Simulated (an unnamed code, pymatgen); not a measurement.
**What does FeRu₃C look like in a diffractometer?**

Space group Pm-3m (no. 221), a = 3.9568 Å.

```
site  atom    x    y    z
  3c    Ru  1/2  1/2    0
  1a    Fe    0    0    0
  1b     C  1/2  1/2  1/2
```

A made-up structure: cell and coordinates come from a PBEsol relaxation of a made-up starting structure.

Predict the lines for X-rays of λ = 0.7293 Å, 0° to 65° (lines of intensity 0.1 or more), with isotropic B of 0.85 Å² (Ru), 1.09 Å² (Fe) and 1.55 Å² (C).

| 2θ (°) | d (Å) | I | hkl |
| --- | --- | --- | --- |
| 10.576 | 3.9568 | 7.9 | 100 |
| 14.978 | 2.7979 | 2.3 | 110 |
| 18.370 | 2.2844 | 100.0 | 111 |
| 21.243 | 1.9784 | 53.9 | 200 |
| 23.785 | 1.7695 | 3.3 | 210 |
| 26.093 | 1.6153 | 1.3 | 211 |
| 30.219 | 1.3989 | 33.0 | 220 |
| 32.100 | 1.3189 | 1.5 | 221, 300 |
| 33.887 | 1.2512 | 0.6 | 310 |
| 35.595 | 1.1930 | 32.5 | 311 |
| 37.235 | 1.1422 | 9.7 | 222 |
| 38.815 | 1.0974 | 0.6 | 320 |
| 40.342 | 1.0575 | 0.7 | 321 |
| 43.263 | 0.9892 | 3.8 | 400 |
| 44.665 | 0.9597 | 0.7 | 410, 322 |
| 46.033 | 0.9326 | 0.3 | 411, 330 |
| 47.370 | 0.9077 | 9.6 | 331 |
| 48.679 | 0.8848 | 9.1 | 420 |
| 49.963 | 0.8634 | 0.5 | 421 |
| 51.222 | 0.8436 | 0.1 | 332 |
| 53.678 | 0.8077 | 5.8 | 422 |
| 54.877 | 0.7914 | 0.2 | 430, 500 |
| 56.058 | 0.7760 | 0.3 | 431, 510 |
| 57.223 | 0.7615 | 5.3 | 511, 333 |
| 59.510 | 0.7348 | 0.4 | 432, 520 |
| 60.633 | 0.7224 | 0.2 | 521 |
| 62.843 | 0.6995 | 1.3 | 440 |
| 63.931 | 0.6888 | 0.2 | 522, 441 |

The strongest lines are 111 at 18.37°, 200 at 21.24° and 220 at 30.22°. Calculated with pymatgen: kinematic powder X-ray diffraction, neutral independent atoms without anomalous dispersion, Lorentz-polarisation factor of an unpolarised beam without monochromator.

Intensity goes as |F|² × multiplicity × Lorentz-polarisation factor, with F = Σ f exp(−B s²) × Σ exp 2πi(hx + ky + lz) over the elements, s = sin θ/λ (f in electrons):

| hkl | s (Å⁻¹) | Ru: f·T × phase sum | Fe: f·T × phase sum | C: f·T × phase sum | abs F | m | LP | I |
| --- | --- | --- | --- | --- | --- | --- | --- | --- |
| 111 | 0.219 | 32.63 × (3.00) | 18.41 × (1.00) | 3.08 × (-1.00) | 113.2 | 8 | 75.6 | 100.0 |
| 210 | 0.283 | 28.91 × (-1.00) | 15.82 × (1.00) | 2.33 × (-1.00) | 15.4 | 24 | 44.2 | 3.3 |
| 200 | 0.253 | 30.61 × (3.00) | 17.01 × (1.00) | 2.65 × (1.00) | 111.5 | 6 | 56.0 | 53.9 |

For 111, |F| is 95 % of what all atoms in phase would give; for 210 it is 15 %.

Q: Which lines appear with neutrons of λ = 2.41 Å between 5° and 80°, and how strong are they (all lines; isotropic B of 1.05 Å² (Ru), 0.97 Å² (Fe) and 1.32 Å² (C))?

```tsv
2θ (°)	d (Å)	I	hkl
35.461	3.9568	4.7	100
51.022	2.7979	22.3	110
63.671	2.2844	71.8	111
75.046	1.9784	100.0	200
```

The strongest lines are 200 at 75.05°, 111 at 63.67° and 110 at 51.02°. These are simulated lines (pymatgen; kinematic powder neutron diffraction, constant wavelength, bound coherent scattering lengths of natural elements, Lorentz factor 1/(sin² θ cos θ), nuclear scattering alone).

Scattering powers: Ru Z = 44, b = 7.03 fm, Fe Z = 26, b = 9.45 fm and C Z = 6, b = 6.646 fm.

Among the lines of one family that both lists hold, without thermal factors and against the in-phase sum, |F| of 110 gains most on going from X-rays to neutrons (I = 2.3 with X-rays, 22.3 with neutrons) and that of 111 loses most (100.0 and 71.8); the two scales and wavelengths differ, so compare d, not 2θ.

Run times and hardware (FeRu3C), all on 4 threads of Arm Neoverse V1, shared host:

| program | run | level | atoms | k-mesh | cutoff | wall time |
| --- | --- | --- | --- | --- | --- | --- |
| pymatgen | X-ray powder pattern | – | – | – | – | 1.4 s |
| pymatgen | neutron powder pattern | – | – | – | – | 1.4 s |
| unnamed code | cell relaxation | PBEsol, spin-polarised | 5 | 7×7×7 | 420 eV | 19 s |

[Logs are printed without paths, hosts, clocks, repeated set-up lines and the standing remarks that a program may print on its own settings, such as how far it seeks lower states.]

[A formula made up here can match a known compound.]
